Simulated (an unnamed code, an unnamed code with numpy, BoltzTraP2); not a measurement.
# Mg2TeS (invented, CuAu-ordered zincblende type): hole mobility, acoustic against temperature, fitted and tested on a withheld row

System: Mg2TeS (invented, CuAu-ordered zincblende type), 1 S, 1 Te and 2 Mg in the cell, space group P-4m2. Cell as run: a = 4.249, b = 4.249, c = 5.897 Å, angles 90.0, 90.0, 90.0°, 4 atoms. From the study “What limits the mobility in Mg2TeS (invented, CuAu-ordered zincblende type)”.

Method: DFT LDA, scalar-relativistic, plane waves, PAW (unnamed code). Settings shared by all rows: cutoff 420 eV. The relaxation-time mobilities include in-scattering, computed again from the inputs after a first pass without it. The continuum model cannot tell whether a carrier traps itself on a few atoms, as holes do in many halides and oxides. Two models stand side by side: the polaron model dresses the carrier and counts polar modes alone, while the relaxation-time model keeps the bare mass and adds acoustic and impurity scattering, so their mobilities need not agree. Hellwarth's formula also reads low where kT is well under the phonon energy, by about 3kT/2ħω. These are closed-form models on parabolic, isotropic bands, good for trends.

Models at n = N_ionised = 1e16 cm^-3; no intervalley or optical deformation scattering.

Results; the value marked ? is withheld:

```csv
temperature (K),"hole mobility, acoustic (cm²/Vs)"
100,1300
150,707
200,459
300,250
400,162
500,116
700,?
```

Choose a law, fit it, and give the withheld hole mobility, acoustic (temperature = 700 K).

**Law.** Phonon-limited mobilities often follow a power of the temperature over a limited range, a straight line of ln μ against ln T. Only rows from 200 K up are used. In symbols, ln μ = c0 + c1 ln T, with hole mobility, acoustic in cm²/Vs.

**Fit.** Least squares on 4 rows: the means are 5.80205 for ln T and 5.37295 for ln μ; the sums about the means are Sxx = 0.469506 and Sxy = -0.705078. So c1 = Sxy/Sxx = -1.5017 and c0 = 5.37295 − c1 × 5.80205 = 14.086.

```csv
temperature (K),ln T,ln μ,computed,fit,computed − fit
200,5.2983,6.1291,459,459.2,-0.2
300,5.7038,5.5215,250,249.8,0.2
400,5.9915,5.0876,162,162.2,-0.2
500,6.2146,4.7536,116,116.0,0.0
```

The exponent is c1 = -1.5, so μ goes as T^-1.5 over this range. This recovers the T^(−3/2) law that the deformation-potential formula has built in.

**Prediction.** At temperature = 700 K, ln T = 6.5511, the fit gives ln μ = 4.2482, so the law predicts 70.0 cm²/Vs. The computed value is 70 cm²/Vs, within one unit of its last digit of the prediction. The row lies beyond the fitted rows, so this is an extrapolation.

Measured cost of this study's runs, whether or not they are used above (LDA, Mg2TeS, 4 atoms), all on 2 threads of AMD EPYC 7R13 (Zen 3), shared host:

| program | run | k-mesh | cutoff | dense mesh | runs | wall time |
| --- | --- | --- | --- | --- | --- | --- |
| unnamed code | SCF | 4×4×4 | 420 eV | – | 1 | 4.4 s |
| unnamed code | cell relaxation | 6×6×4 | 420 eV | – | 1 | 21 s |
| unnamed code | cell relaxation | 6×6×6 | 420 eV | – | 2 | 32 to 38 s each |
| unnamed code | SCF, dense-mesh levels and bands, from a saved state | 6×6×6 | 420 eV | 14×14×10 | 1 | 47 s |
| unnamed code | SCF and states at listed k-points, from a saved state | 6×6×6 | 420 eV | – | 3 | 8.7 to 42 s each |
| BoltzTraP2 | BoltzTraP2 interpolation and integration | – | – | 14×14×10 | 1 | 11 s |
| unnamed code | relaxation of atoms and states at listed k-points | 6×6×4 | 420 eV | – | 6 | 16 to 40 s each |
| unnamed code | DFPT phonons | 6×6×6 | 420 eV | – | 1 | 4 min |

[Launcher and loader lines and one remark on files are left out of these logs.]

[Logs are printed without paths, hosts, clocks, repeated set-up lines and the standing remarks that a program may print on its own settings, such as how far it seeks lower states.]

[Hosts, paths, dates, database ids (printed as entryN), source tags and the programs' standing remarks are cut or masked in the printed files.]
